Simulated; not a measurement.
# Calculated records

### Σ13 (510)[001] symmetric tilt boundary in BaF2 (156 atoms): cheaper and dearer calculations compared

The cell holds 156 atoms: 52 Ba and 104 F. Its edges and angles: a = 6.200 Å, b = 15.807 Å, c = 35.054 Å, α = 90.0°, β = 90.0°, γ = 90.0°. It derives from BaF2 (fluorite-type). fluorite-type BaF2 (a = 6.2 A); two grains mirrored in (510), tilt axis [001], misorientation 22.62 deg; 1 x 1 boundary periods, 1 lattice periods a grain, two boundaries a cell, upper grain shifted by [0.5, 0.925] of the boundary cell and opened by 1.72 A, no atom removed; not relaxed, displaced by a Gaussian of 0.02 A. Regions: lower grain, 78 atoms (26 Ba and 52 F); upper grain, 78 atoms (26 Ba and 52 F). The structure's axis is c.

| Quantity | Value |
| --- | --- |
| method | Kohn-Sham DFT, PBE, PAW (set soft_2), plane waves (and 4 further levels or steps) |
| program | unnamed code |
| settings of one run | cutoff 420 eV, 2×1×1 k-mesh, Gaussian occupations, smearing width 0.025 eV, threads 4, repeats 1×1×1 |
| cost | 8 runs, 66 min in all on 4 threads of Intel Xeon Platinum 8488C (Sapphire Rapids), shared host (the runs of this entry) |
| notes | The program’s warnings: slots ram shed. At 156 atoms the fastest of the runs at a preset level, support functions low, takes roughly 1.5 times the time of plane waves (whose run also made extra analyses, so the like-for-like ratio is larger), in 53 SCF cycles against 42. 4 levels are partly filled, by over 2 % (on the run’s k-points): no clear gap opens at this level. Levels of broken or missing bonds inside a gap of the host would look the same. The geometry was built by rule, was displaced at random and isn’t relaxed at this level: its force components are 0.69 eV/Å r.m.s. The host structure and its lattice constant were typed by rule, without a check against the phase diagram. Spin–orbit coupling is left out, which matters for the levels of the heavy elements. |
| free energy per atom | -2523.8884 eV/atom |
| density | 4.407 g/cm³ |
| pressure | -0.1776 GPa |
| r.m.s. force component | 0.6933 eV/Å |
| wall time of the 8 DFT runs | 66 min |

No finished run tests a higher cutoff or a denser k-mesh on its own, so convergence there is open, and in a cell without a clear gap sampling can be the largest error. Of the numerical variants, support functions medium (0.044 %), support functions low (0.082 %) and cutoff 350 eV (0.24 %) stay within 1 % of the reference; cutoff 300 eV (1.8 %) lies over 1 %. Among the changes of functional, dispersion, potentials or spin set against this reference, functional LDA moves the forces most, by 91 meV/Å r.m.s. (13 %).

[Hosts, paths, dates, database ids (printed as entryN), source tags and the programs' standing remarks are cut or masked in the printed files.]
